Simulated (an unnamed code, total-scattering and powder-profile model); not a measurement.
# Local structure from G(r)

The sample is crystalline CuNi3As. G(r) = 4πr[ρ(r) − ρ₀] is calculated in real space: each pair gives a Gaussian of variance (Ui + Uj)(1 − δ₂/r² + Qbroad²r²) and weight bi bj/⟨b⟩², damped by exp(−(Qdamp r)²/2) and cut at Qmax. Settings: X-ray weights (bi = Z), Uiso As 0.0113, Cu 0.0118, Ni 0.0111 Å², Qmax 22 Å⁻¹, Qdamp 0.03 Å⁻¹, Qbroad 0 Å⁻¹, δ₂ 1 Å², r up to 15.0 Å.

r (Å), G (Å⁻²) and a bar:
```
     1.00      -0.83 ############
     1.20      -0.98 ############
     1.40      -1.17 ############
     1.60      -1.34 ###########
     1.80      -1.27 ###########
     2.00       0.92 #################
     2.20       1.16 #################
     2.40      -1.65 ##########
     2.60      -1.95 ##########
     2.80       1.15 #################
     3.00       5.92 ############################
     3.20       0.14 ###############
     3.40      -2.14 #########
     3.60      -0.53 #############
     3.80      -1.40 ###########
     4.00      -1.97 ##########
     4.20       0.34 ###############
     4.40      -1.22 ###########
     4.60       0.48 ###############
     4.80       1.63 ##################
     5.00       1.44 ##################
     5.20       4.92 ##########################
     5.40      -1.50 ###########
     5.60      -4.23 ####
     5.80      -2.13 #########
     6.00       0.75 ################
     6.20       0.16 ###############
     6.40       1.03 #################
     6.60       1.93 ###################
     6.80       1.21 #################
     7.00      -0.71 #############
     7.20      -1.91 ##########
     7.40      -2.16 #########
     7.60      -0.73 #############
     7.80       4.55 #########################
     8.20      -4.46 ####
     8.40      -4.33 ####
     8.60      -0.76 #############
     8.80       2.54 ####################
     9.00       2.48 ####################
     9.20      -0.50 #############
     9.40       1.04 #################
     9.60       1.66 ##################
     9.80       0.21 ###############
    10.00      -3.10 #######
    10.20      -3.71 #####
    10.40      -0.36 #############
    10.60       2.66 #####################
    10.80       6.55 ##############################
    11.00      -0.99 ############
    11.20      -3.76 #####
    11.40       1.92 ###################
    11.60       1.09 #################
    11.80      -4.75 ###
    12.00      -3.31 ######
    12.20       0.91 #################
    12.40       2.10 ###################
    12.60       0.78 ################
    12.80       0.14 ###############
    13.00       2.12 ###################
    13.20      -1.67 ##########
    13.40       0.56 ################
    13.60       3.48 #######################
    13.80      -0.49 #############
    14.00      -1.23 ###########
    14.20       0.81 ################
    14.40      -2.99 #######
    14.60      -6.00 
    14.80       0.47 ###############
    15.00       3.77 #######################
```

**Question.** Assign the peaks at low r and give the coordination.

| maximum (Å) | G (Å⁻²) | heaviest pairs near it |
| --- | --- | --- |
| 2.11 | 2.0 | As–Ni 2.113 Å, 6 per As on average |
| 2.99 | 6.0 | Cu–Ni 2.989 Å, 12 per Cu on average; Ni–Ni 2.989 Å, 8 per Ni on average |
| 3.65 | -0.4 | As–Cu 3.661 Å, 8 per As on average |
| 4.22 | 0.4 | Ni–Ni 4.227 Å, 6 per Ni on average; As–As 4.227 Å, 6 per As on average; Cu–Cu 4.227 Å, 6 per Cu on average |

Weights bi bj/⟨b⟩² an atom pair: As–As 1.28, As–Cu 1.12, As–Ni 1.08, Cu–Cu 0.99, Cu–Ni 0.95, Ni–Ni 0.92.

Some elements scatter nearly alike (As and Cu; As and Ni; Cu and Ni), so their split among the neighbours comes from the model, not from G(r).

Below the shortest distance G follows −4πρ₀r with ρ₀ = 0.0662 Å⁻³, a slope of -0.832 Å⁻³. The cut at Qmax adds ripples of period 2π/Qmax = 0.29 Å.

The structure:

Space group Pm-3m (no. 221), a = 4.2268 Å.

| site | atom | x | y | z |
| --- | --- | --- | --- | --- |
| 1b | As | 1/2 | 1/2 | 1/2 |
| 1a | Cu | 0 | 0 | 0 |
| 3c | Ni | 1/2 | 0 | 1/2 |

A made-up structure: cell and coordinates come from a PBEsol relaxation of a made-up starting structure.

The run (unnamed code, cell relaxation, PBEsol, spin-polarised, CuNi3As, 5 atoms, k-mesh 7×7×7, cutoff 420 eV) took 19 s on 4 threads of Intel Xeon Platinum 8559C (Emerald Rapids), shared host.

[Logs are printed without paths, hosts, clocks, repeated set-up lines and the standing remarks that a program may print on its own settings, such as how far it seeks lower states.]

[A formula made up here can match a known compound.]
